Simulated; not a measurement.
## SrTiO3/SrZrO3 superlattice along [001] (80 atoms) in motion

Aim: follow SrTiO3/SrZrO3 superlattice along [001] (80 atoms) for a short time with forces from DFT, then look at structure and electrons in the last frame.

Calculated with an electronic-structure code; Kohn-Sham DFT, LDA, PAW (set soft_2), plane waves.

## (1) Starting point

The cell holds 80 atoms: 16 Sr, 4 Ti, 48 O and 12 Zr. Its edges and angles: a = 8.200 Å, b = 8.200 Å, c = 16.075 Å, α = 90.0°, β = 90.0°, γ = 90.0°. It derives from SrTiO3 and SrZrO3. Cubic perovskite lattice with in-plane constant 4.1 Å; 1 period of SrTiO3 and 3 of SrZrO3 along [001], 2 x 2 in-plane cells; the two parts stretched along z by 0.9207 and 1.0; every coordinate displaced by a Gaussian of 0.03 Å. Regions: SrTiO3, 20 atoms (4 Sr, 4 Ti and 12 O); SrZrO3, 60 atoms (12 Sr, 12 Zr and 36 O).

Limits known from the start: The host structure and its lattice constant were typed by rule, without a check against the phase diagram. Sampling is at Γ alone, for a cell whose shortest periodic width is 8 Å.

## (2) Dynamics started at 400 K

A Nosé–Hoover thermostat steers the temperature while disturbing the dynamics little. The time step is 1.0 fs.

input.yaml

```yaml
crystal:
  lattice:
    - [8.2, 0.0, 0.0]
    - [0.0, 8.2, 0.0]
    - [0.0, 0.0, 16.07487]
  atoms:
    - { symbol: Sr, position: [0.99862, 0.9985, 0.00034] }
    - { symbol: Ti, position: [0.25622, 0.24844, 0.12148] }
    - { symbol: O, position: [0.24853, 0.25331, 0.99918] }
    - { symbol: O, position: [0.00255, 0.25156, 0.11836] }
    - { symbol: O, position: [0.25126, 0.00257, 0.11719] }
    - { symbol: Sr, position: [0.99678, 0.00982, 0.23613] }
    - { symbol: Zr, position: [0.24794, 0.24836, 0.36179] }
    - { symbol: O, position: [0.25246, 0.25274, 0.2377] }
    - { symbol: O, position: [0.99672, 0.25398, 0.36343] }
    - { symbol: O, position: [0.25176, 0.99968, 0.36274] }
    - { symbol: Sr, position: [0.00417, 0.99556, 0.48862] }
    - { symbol: Zr, position: [0.24508, 0.25474, 0.61947] }
    - { symbol: O, position: [0.25792, 0.25191, 0.48978] }
    - { symbol: O, position: [0.99998, 0.25127, 0.61769] }
    - { symbol: O, position: [0.2523, 0.0044, 0.61649] }
    - { symbol: Sr, position: [0.00102, 0.00793, 0.74483] }
    - { symbol: Zr, position: [0.25312, 0.25321, 0.87346] }
    - { symbol: O, position: [0.25125, 0.25112, 0.74775] }
    - { symbol: O, position: [0.99623, 0.24343, 0.87162] }
    - { symbol: O, position: [0.24532, 0.99434, 0.87191] }
    - { symbol: Sr, position: [0.00417, 0.50115, 0.99896] }
    - { symbol: Ti, position: [0.24831, 0.7492, 0.12026] }
    - { symbol: O, position: [0.25404, 0.75248, 0.99992] }
    - { symbol: O, position: [0.99843, 0.7479, 0.11839] }
    - { symbol: O, position: [0.25539, 0.49532, 0.11831] }
    - { symbol: Sr, position: [0.99224, 0.49482, 0.23455] }
    - { symbol: Zr, position: [0.25004, 0.74246, 0.36289] }
    - { symbol: O, position: [0.24821, 0.75174, 0.23407] }
    - { symbol: O, position: [0.00391, 0.74814, 0.35954] }
    - { symbol: O, position: [0.24547, 0.50468, 0.35977] }
    - { symbol: Sr, position: [0.00109, 0.49577, 0.49315] }
    - { symbol: Zr, position: [0.25311, 0.75237, 0.61561] }
    - { symbol: O, position: [0.25051, 0.74556, 0.48883] }
    - { symbol: O, position: [0.00079, 0.74638, 0.61861] }
    - { symbol: O, position: [0.24878, 0.49664, 0.61807] }
    - { symbol: Sr, position: [0.99603, 0.49755, 0.74603] }
    - { symbol: Zr, position: [0.24453, 0.75307, 0.87214] }
    - { symbol: O, position: [0.25597, 0.75103, 0.74568] }
    - { symbol: O, position: [0.99895, 0.74901, 0.87123] }
    - { symbol: O, position: [0.25109, 0.498, 0.87182] }
    - { symbol: Sr, position: [0.49134, 0.00088, 0.99704] }
    - { symbol: Ti, position: [0.75103, 0.25861, 0.11788] }
    - { symbol: O, position: [0.74576, 0.24418, 0.99994] }
    - { symbol: O, position: [0.49967, 0.25342, 0.11526] }
    - { symbol: O, position: [0.75223, 0.99131, 0.1166] }
    - { symbol: Sr, position: [0.50615, 0.99881, 0.23296] }
    - { symbol: Zr, position: [0.74779, 0.24844, 0.36182] }
    - { symbol: O, position: [0.75383, 0.24553, 0.23589] }
    - { symbol: O, position: [0.49445, 0.24848, 0.36171] }
    - { symbol: O, position: [0.74821, 0.00177, 0.35901] }
    - { symbol: Sr, position: [0.49512, 0.99797, 0.48615] }
    - { symbol: Zr, position: [0.75225, 0.24842, 0.61787] }
    - { symbol: O, position: [0.74514, 0.253, 0.48829] }
    - { symbol: O, position: [0.50033, 0.24998, 0.61696] }
    - { symbol: O, position: [0.7441, 0.99596, 0.61732] }
    - { symbol: Sr, position: [0.49702, 0.0009, 0.74501] }
    - { symbol: Zr, position: [0.75081, 0.2572, 0.87253] }
    - { symbol: O, position: [0.75189, 0.25425, 0.74268] }
    - { symbol: O, position: [0.49645, 0.25392, 0.87287] }
    - { symbol: O, position: [0.74894, 0.00143, 0.8723] }
    - { symbol: Sr, position: [0.50258, 0.50422, 0.99969] }
    - { symbol: Ti, position: [0.74718, 0.74543, 0.11749] }
    - { symbol: O, position: [0.75201, 0.7554, 0.00052] }
    - { symbol: O, position: [0.49866, 0.75189, 0.11739] }
    - { symbol: O, position: [0.74635, 0.50294, 0.11426] }
    - { symbol: Sr, position: [0.4953, 0.4984, 0.23499] }
    - { symbol: Zr, position: [0.74917, 0.75265, 0.36232] }
    - { symbol: O, position: [0.74976, 0.75199, 0.23286] }
    - { symbol: O, position: [0.50473, 0.74851, 0.36023] }
    - { symbol: O, position: [0.74704, 0.50292, 0.36455] }
    - { symbol: Sr, position: [0.50204, 0.49728, 0.48959] }
    - { symbol: Zr, position: [0.75499, 0.75354, 0.61821] }
    - { symbol: O, position: [0.75314, 0.75107, 0.48803] }
    - { symbol: O, position: [0.49342, 0.75288, 0.61668] }
    - { symbol: O, position: [0.74744, 0.49931, 0.61882] }
    - { symbol: Sr, position: [0.50032, 0.4979, 0.74611] }
    - { symbol: Zr, position: [0.75071, 0.74924, 0.87076] }
    - { symbol: O, position: [0.74173, 0.75272, 0.7458] }
    - { symbol: O, position: [0.50338, 0.7555, 0.87455] }
    - { symbol: O, position: [0.74666, 0.50349, 0.87311] }
kpoints:
  mp_grid: { grid: [1, 1, 1] }
hamiltonian:
  xc: lda
scf:
  occupations: { method: fixed }
output:
  forces: true
md:
  timestep: 1.0
  n_steps: 200
  ensemble: nvt_nose_hoover
  temperature: 400
  initial_velocities: maxwell_boltzmann
  seed: 7703
```

The run is started by

```
> dft run input.yaml --threads 4 --pin off --max-ram 8192MiB --backend cpu --events-out ev --progress --plain --runs-dir out
```

What it wrote:

```text
Warning: md: disabling space-group detection — thermal motion breaks the input geometry's symmetry, so no spatial operation reduces the k-mesh or symmetrises the density; time reversal is kept, so that k and −k are solved as one point where they differ and the mesh holds both, and exact exchange and, on two spinor components, a DFT+U term hold to it where the run has them: [...]
Engine: dft, aarch64-unknown-linux-gnu
Pseudopotentials: kind: paw
Pseudopotential: Sr, paw, valence charge 10, recommended cutoff 420 eV (normal), Sr.paw
Pseudopotential: Ti, paw, valence charge 12, recommended cutoff 420 eV (normal), Ti.paw
Pseudopotential: O, paw, valence charge 6, recommended cutoff 420 eV (normal), O.paw
Pseudopotential: Zr, paw, valence charge 12, recommended cutoff 420 eV (normal), Zr.paw
[... 3 lines on functional and potentials left out ...]
Crystal: 80 atoms, lattice volume = 1080.874 Å³
Basis set: ecut = 420 eV, 21165 PW (Γ)
Bands: 400, of which v1, the nominal top of the filled ones, is band 320 counted from 1 (319 counted from 0)
Symmetry: 1 space group operations
k-points: 1
[... 13 lines on functional and potentials left out ...]
Initial density: superposition of atomic densities (neutral atoms: chi_scale 0, normalization atom), corrected by the library's trained network
Initial wavefunctions: pseudopotential atomic-orbital guess
Functional: x = slater, c = lda
SCF iter   1: F=—  HF=-140630.836989 eV  |F-HF|=—  |Δ(HF+E_count)|=         —  Δρ=1.45e-2  dr2=1.95e0  ethr=1.77e-3  ⟨swp⟩=5.0  Hψ=1528  notcnv=0  defer=74
preconditioner: auto → Resta (q_TF=auto, 2.500 Å⁻¹)  ε∞=4.0  [insulator: Δε(μ)=1.611 eV  Ē_g=15.202 eV  n_scr=296 (ndim 8)  ℏωp=26.5 eV  f_vac=0.002  ε∞_Penn≈4.0]
SCF iter   2: F=—  HF=-140630.364310 eV  |F-HF|=—  |Δ(HF+E_count)|=   4.73e-1  Δρ=5.26e-3  dr2=1.77e-1  ethr=3.05e-4  ⟨swp⟩=3.0  Hψ=661  notcnv=0  defer=78
SCF iter   3: F=—  HF=-140630.325327 eV  |F-HF|=—  |Δ(HF+E_count)|=   3.90e-2  Δρ=2.43e-3  dr2=5.09e-2  ethr=2.77e-5  ⟨swp⟩=3.0  Hψ=610  notcnv=0  defer=78
SCF iter   4: F=—  HF=-140630.315950 eV  |F-HF|=—  |Δ(HF+E_count)|=   9.38e-3  Δρ=1.44e-3  dr2=2.39e-2  ethr=7.95e-6  ⟨swp⟩=3.0  Hψ=649  notcnv=0  defer=78
SCF iter   5: F=—  HF=-140630.310606 eV  |F-HF|=—  |Δ(HF+E_count)|=   5.34e-3  Δρ=3.46e-4  dr2=1.44e-3  ethr=3.73e-6  ⟨swp⟩=3.0  Hψ=647  notcnv=0  defer=78
SCF iter   6: F=—  HF=-140630.310334 eV  |F-HF|=—  |Δ(HF+E_count)|=   2.72e-4  Δρ=1.32e-4  dr2=1.53e-4  ethr=2.25e-7  ⟨swp⟩=2.0  Hψ=469  notcnv=0  defer=78
SCF iter   7: F=—  HF=-140630.310512 eV  |F-HF|=—  |Δ(HF+E_count)|=   1.78e-4  Δρ=7.90e-5  dr2=6.61e-5  ethr=2.39e-8  ⟨swp⟩=2.0  Hψ=552  notcnv=0  defer=77
SCF iter   8: F=—  HF=-140630.313663 eV  |F-HF|=—  |Δ(HF+E_count)|=   3.15e-3  Δρ=1.78e-5  dr2=2.96e-6  ethr=1.03e-8  ⟨swp⟩=2.0  Hψ=690  notcnv=0  defer=75
SCF iter   9: F=—  HF=-140630.313664 eV  |F-HF|=—  |Δ(HF+E_count)|=   3.86e-7  Δρ=1.31e-5  dr2=2.02e-6  ethr=4.63e-10  ⟨swp⟩=2.0  Hψ=645  notcnv=0  defer=75
SCF iter  10: F=—  HF=-140630.313663 eV  |F-HF|=—  |Δ(HF+E_count)|=   3.05e-7  Δρ=5.86e-6  dr2=3.32e-7  ethr=3.15e-10  ⟨swp⟩=2.0  Hψ=645  notcnv=0  defer=75
SCF iter  11: F=-140630.313663 eV  HF=-140630.313663 eV  |F-HF|=1.64e-8  |Δ(HF+E_count)|=   2.48e-8  Δρ=2.08e-6  dr2=3.94e-8  ethr=1.25e-11  ⟨swp⟩=4.0  Hψ=1186  notcnv=0
SCF 1 converged in 11 iterations: F = -140630.313663 eV  dr2 = 3.94e-8
  greatest PAW one-centre occupation: 0.999 electrons in one spin orbital (limit 2), on the Ti atom at site 1 (counted from 0), in its partial waves of l = 0
md step     0: t =     0.00 fs  T =   400.0 K  F+E_penalty+E_count = -140630.31366342 eV  E_kin = 4.084616 eV  conserved = -140626.22904746 eV  (11 SCF iters)
[...]
md step     1: t =     1.00 fs  T =   399.1 K  F+E_penalty+E_count = -140630.30489488 eV  E_kin = 4.075825 eV  conserved = -140626.22906977 eV  (8 SCF iters)
[...]
md step     2: t =     2.00 fs  T =   396.8 K  F+E_penalty+E_count = -140630.28139793 eV  E_kin = 4.052361 eV  conserved = -140626.22903952 eV  (8 SCF iters)
md step     3: t =     3.00 fs  T =   393.2 K  F+E_penalty+E_count = -140630.24366161 eV  E_kin = 4.014717 eV  conserved = -140626.22895575 eV  (8 SCF iters)
md step     4: t =     4.00 fs  T =   388.2 K  F+E_penalty+E_count = -140630.19305027 eV  E_kin = 3.964265 eV  conserved = -140626.22881998 eV  (8 SCF iters)
md step     5: t =     5.00 fs  T =   382.2 K  F+E_penalty+E_count = -140630.13177509 eV  E_kin = 3.903218 eV  conserved = -140626.22863735 eV  (3 SCF iters)
md step     6: t =     6.00 fs  T =   375.5 K  F+E_penalty+E_count = -140630.06280269 eV  E_kin = 3.834545 eV  conserved = -140626.22841791 eV  (3 SCF iters)
md step     7: t =     7.00 fs  T =   368.4 K  F+E_penalty+E_count = -140629.98969937 eV  E_kin = 3.761810 eV  conserved = -140626.22817466 eV  (3 SCF iters)
md step     8: t =     8.00 fs  T =   361.3 K  F+E_penalty+E_count = -140629.91641845 eV  E_kin = 3.688962 eV  conserved = -140626.22792300 eV  (3 SCF iters)
md step     9: t =     9.00 fs  T =   354.5 K  F+E_penalty+E_count = -140629.84704438 eV  E_kin = 3.620079 eV  conserved = -140626.22768061 eV  (2 SCF iters)
md step    10: t =    10.00 fs  T =   348.5 K  F+E_penalty+E_count = -140629.78551403 eV  E_kin = 3.559093 eV  conserved = -140626.22746313 eV  (8 SCF iters)
md step    11: t =    11.00 fs  T =   343.7 K  F+E_penalty+E_count = -140629.73534204 eV  E_kin = 3.509510 eV  conserved = -140626.22728593 eV  (4 SCF iters)
md step    12: t =    12.00 fs  T =   340.2 K  F+E_penalty+E_count = -140629.69937849 eV  E_kin = 3.474176 eV  conserved = -140626.22716282 eV  (3 SCF iters)
md step    13: t =    13.00 fs  T =   338.4 K  F+E_penalty+E_count = -140629.67962615 eV  E_kin = 3.455092 eV  conserved = -140626.22709955 eV  (4 SCF iters)
md step    14: t =    14.00 fs  T =   338.2 K  F+E_penalty+E_count = -140629.67713670 eV  E_kin = 3.453316 eV  conserved = -140626.22709753 eV  (3 SCF iters)
md step    15: t =    15.00 fs  T =   339.7 K  F+E_penalty+E_count = -140629.69199611 eV  E_kin = 3.468941 eV  conserved = -140626.22715253 eV  (2 SCF iters)
md step    16: t =    16.00 fs  T =   342.9 K  F+E_penalty+E_count = -140629.72339880 eV  E_kin = 3.501175 eV  conserved = -140626.22725330 eV  (3 SCF iters)
md step    17: t =    17.00 fs  T =   347.5 K  F+E_penalty+E_count = -140629.76979927 eV  E_kin = 3.548485 eV  conserved = -140626.22738836 eV  (2 SCF iters)
md step    18: t =    18.00 fs  T =   353.4 K  F+E_penalty+E_count = -140629.82911974 eV  E_kin = 3.608806 eV  conserved = -140626.22754382 eV  (3 SCF iters)
md step    19: t =    19.00 fs  T =   360.4 K  F+E_penalty+E_count = -140629.89899131 eV  E_kin = 3.679782 eV  conserved = -140626.22770307 eV  (3 SCF iters)
md step    20: t =    20.00 fs  T =   368.1 K  F+E_penalty+E_count = -140629.97699919 eV  E_kin = 3.759009 eV  conserved = -140626.22785045 eV  (8 SCF iters)
md step    21: t =    21.00 fs  T =   376.5 K  F+E_penalty+E_count = -140630.06090768 eV  E_kin = 3.844252 eV  conserved = -140626.22797563 eV  (4 SCF iters)
md step    22: t =    22.00 fs  T =   385.2 K  F+E_penalty+E_count = -140630.14884304 eV  E_kin = 3.933632 eV  conserved = -140626.22807328 eV  (4 SCF iters)
md step    23: t =    23.00 fs  T =   394.2 K  F+E_penalty+E_count = -140630.23941660 eV  E_kin = 4.025750 eV  conserved = -140626.22813963 eV  (3 SCF iters)
[...]
md step   193: t =   193.00 fs  T =   507.0 K  F+E_penalty+E_count = -140633.44388783 eV  E_kin = 5.177015 eV  conserved = -140626.22962212 eV  (3 SCF iters)
md step   194: t =   194.00 fs  T =   504.1 K  F+E_penalty+E_count = -140633.42710588 eV  E_kin = 5.147583 eV  conserved = -140626.22951893 eV  (3 SCF iters)
md step   195: t =   195.00 fs  T =   502.1 K  F+E_penalty+E_count = -140633.41914539 eV  E_kin = 5.126816 eV  conserved = -140626.22947028 eV  (3 SCF iters)
md step   196: t =   196.00 fs  T =   501.0 K  F+E_penalty+E_count = -140633.42088382 eV  E_kin = 5.115571 eV  conserved = -140626.22948144 eV  (3 SCF iters)
md step   197: t =   197.00 fs  T =   500.8 K  F+E_penalty+E_count = -140633.43224834 eV  E_kin = 5.113753 eV  conserved = -140626.22955409 eV  (3 SCF iters)
md step   198: t =   198.00 fs  T =   501.4 K  F+E_penalty+E_count = -140633.45220166 eV  E_kin = 5.120308 eV  conserved = -140626.22968480 eV  (3 SCF iters)
md step   199: t =   199.00 fs  T =   502.7 K  F+E_penalty+E_count = -140633.47882193 eV  E_kin = 5.133302 eV  conserved = -140626.22986408 eV  (2 SCF iters)
[...]
md step   200: t =   200.00 fs  T =   504.3 K  F+E_penalty+E_count = -140633.50946757 eV  E_kin = 5.150093 eV  conserved = -140626.23007610 eV  (9 SCF iters)
SCF converged after 9 iterations
Free energy (F): -140633.509468 eV
Harris-Foulkes:  -140633.509468 eV  (|F-HF|=8.76e-9)
Internal energy: -140633.509468 eV  (E = F + TS)
E sigma→0 (E₀):  -140633.509468 eV
Fermi energy:    8.890985 eV
--- Per-component energies (eV) ---
  E_band       = -2990.254485
  E_kinetic    = 17450.244385
  E_local      = -37237.472826  (includes V_loc(G=0)·N_el)
  E_nonlocal   = 6673.634949
  E_hartree    = 12070.151139
  E_xc         = -8591.050740
  E_vxc        = -9907.339988  (∫ρ·V_xc dr)
  E_paw        = -86773.887698  (= ΣΔE_a)
  E_vpaw       = -4109.744236  (= ΣTr[D̂ρ^β])
  E_aug_tail   = 0.120429  (compensation charges beyond the density's cutoff)
  E_ewald      = -44240.356117
  E_core_change = 15.107010  (= ΣΔE_core)
  E_smearing   = -0.000000  (= −TS)
  E_closure    = 0.000000  (closes the sum)
  Σ components = -140633.509468   (vs F -140633.509468, Δ=0.00e0)
--- Forces (eV/Å), atoms counted from 1 ---
  atom   1  Sr    -0.01552121    -0.51459097     1.00955727
  atom   2  Ti     1.68817603    -0.61757335    -1.16763170
  atom   3  O     -0.12947557    -0.83010931    -0.69574823
  atom   4  O      0.85632952    -0.39065076    -0.48310884
  atom   5  O     -1.11691107    -0.01092440     0.58492262
  atom   6  Sr     0.07871462     0.12897038     0.23411069
  atom   7  Zr    -0.32191041    -1.75059823    -0.40221737
  atom   8  O      0.24199199     0.05606340     0.21366333
  atom   9  O      1.22774196    -0.04425282     0.48233716
  atom  10  O     -0.02282336     0.79554839    -0.73365046
  atom  11  Sr     0.00907453     0.18416416     0.52600070
  atom  12  Zr     0.01014469    -0.26453831     0.20899282
  atom  13  O      0.18737313     0.00746884    -0.95455420
  atom  14  O      0.25194426     0.42878976    -0.03255844
[...]
atom  79  O     -1.64155625     1.03294760    -0.21303673
  atom  80  O      0.61918057     0.06688741    -0.11018162
  max |Σ_I F_I| component: 6.20e-5 eV/Å
--- MD trajectory: 200 steps, t = 0.0 → 200.0 fs ---
  final state: T = 504.3 K   F+E_penalty+E_count = -140633.50946757 eV   E_kin = 5.150093 eV
  conserved energy: peak-to-peak 4.171e-3 eV (5.214e-5 eV/atom) over 200.0 fs
```

Elapsed: 18 min, on 4 threads of Arm Neoverse V2, shared host; peak memory 1.5 GiB.

In the SCF lines HF is the Harris–Foulkes energy and dr2 the Hartree energy of the density residual, in eV; the loop may stop once dr2 is under the threshold and the program's other checks hold. Hψ counts applications of the Hamiltonian.

The program notes that it switched symmetry off.

Rows from the run:

| time (fs) | T (K) | potential (meV/atom) | conserved (meV/atom) |
| --- | --- | --- | --- |
| 0.0 | 400 | 0.0 | 0.00 |
| 13.0 | 338 | 7.9 | 0.02 |
| 27.0 | 432 | -3.8 | 0.01 |
| 40.0 | 536 | -17.1 | -0.01 |
| 53.0 | 549 | -19.3 | 0.00 |
| 67.0 | 498 | -14.4 | 0.01 |
| 80.0 | 542 | -22.2 | 0.00 |
| 93.0 | 588 | -31.6 | -0.02 |
| 107.0 | 467 | -19.9 | 0.02 |
| 120.0 | 597 | -39.8 | -0.03 |
| 133.0 | 491 | -29.3 | 0.00 |
| 147.0 | 474 | -29.4 | -0.02 |
| 160.0 | 411 | -22.9 | -0.01 |
| 173.0 | 463 | -30.8 | -0.01 |
| 187.0 | 529 | -41.1 | -0.02 |
| 200.0 | 504 | -39.9 | -0.01 |

Mean square displacement from the first frame to the last: Sr 0.080 Å², Ti 0.026 Å², O 0.20 Å², Zr 0.020 Å².

Mean square displacement against time lag:

| time lag (fs) | O (Å²) | Sr (Å²) | Ti (Å²) | Zr (Å²) |
| --- | --- | --- | --- | --- |
| 1.0 | 8.2e-5 | 1.3e-5 | 3.4e-5 | 1.0e-5 |
| 5.0 | 0.00204 | 3.2e-4 | 8.5e-4 | 2.5e-4 |
| 9.0 | 0.00647 | 0.00104 | 0.00269 | 8.1e-4 |
| 13.0 | 0.0131 | 0.00217 | 0.00544 | 0.00166 |
| 17.0 | 0.0214 | 0.00368 | 0.00895 | 0.00277 |
| 21.0 | 0.0308 | 0.00556 | 0.0130 | 0.00411 |
| 25.0 | 0.0410 | 0.00778 | 0.0174 | 0.00564 |
| 29.0 | 0.0514 | 0.0103 | 0.0220 | 0.00731 |
| 34.0 | 0.0641 | 0.0139 | 0.0275 | 0.00953 |
| 38.0 | 0.0739 | 0.0171 | 0.0316 | 0.0114 |
| 42.0 | 0.0831 | 0.0204 | 0.0352 | 0.0132 |
| 46.0 | 0.0917 | 0.0240 | 0.0383 | 0.0150 |
| 50.0 | 0.0996 | 0.0277 | 0.0409 | 0.0168 |
| 54.0 | 0.107 | 0.0315 | 0.0431 | 0.0185 |
| 58.0 | 0.113 | 0.0354 | 0.0449 | 0.0201 |
| 62.0 | 0.119 | 0.0393 | 0.0466 | 0.0217 |
| 67.0 | 0.125 | 0.0442 | 0.0483 | 0.0235 |
| 71.0 | 0.129 | 0.0482 | 0.0494 | 0.0249 |
| 75.0 | 0.132 | 0.0521 | 0.0503 | 0.0261 |
| 79.0 | 0.135 | 0.0560 | 0.0510 | 0.0273 |
| 83.0 | 0.137 | 0.0597 | 0.0516 | 0.0285 |
| 87.0 | 0.139 | 0.0634 | 0.0522 | 0.0295 |
| 91.0 | 0.140 | 0.0669 | 0.0528 | 0.0305 |
| 95.0 | 0.140 | 0.0702 | 0.0535 | 0.0313 |
| 100.0 | 0.140 | 0.0741 | 0.0545 | 0.0323 |

Over the second half of 200 fs the temperature averages 492 K with swings of 49 K r.m.s. The conserved energy stays within 0.052 meV/atom, peak to peak. From first frame to last O has the largest mean square displacement, 0.20 Å² at the end; the farthest move is 0.79 Å. The mean temperature of 492 K lies well off the 400 K of the input, so the thermostat hasn't yet brought the run to equilibrium. The run spans 0.20 ps, too short for its means to be equilibrium values.

[end of part 1 of 2]

[Logs are printed without paths, hosts, clocks, repeated set-up lines and the standing remarks that a program may print on its own settings, such as how far it seeks lower states.]

[Hosts, paths, dates, database ids (printed as entryN), source tags and the programs' standing remarks are cut or masked in the printed files.]
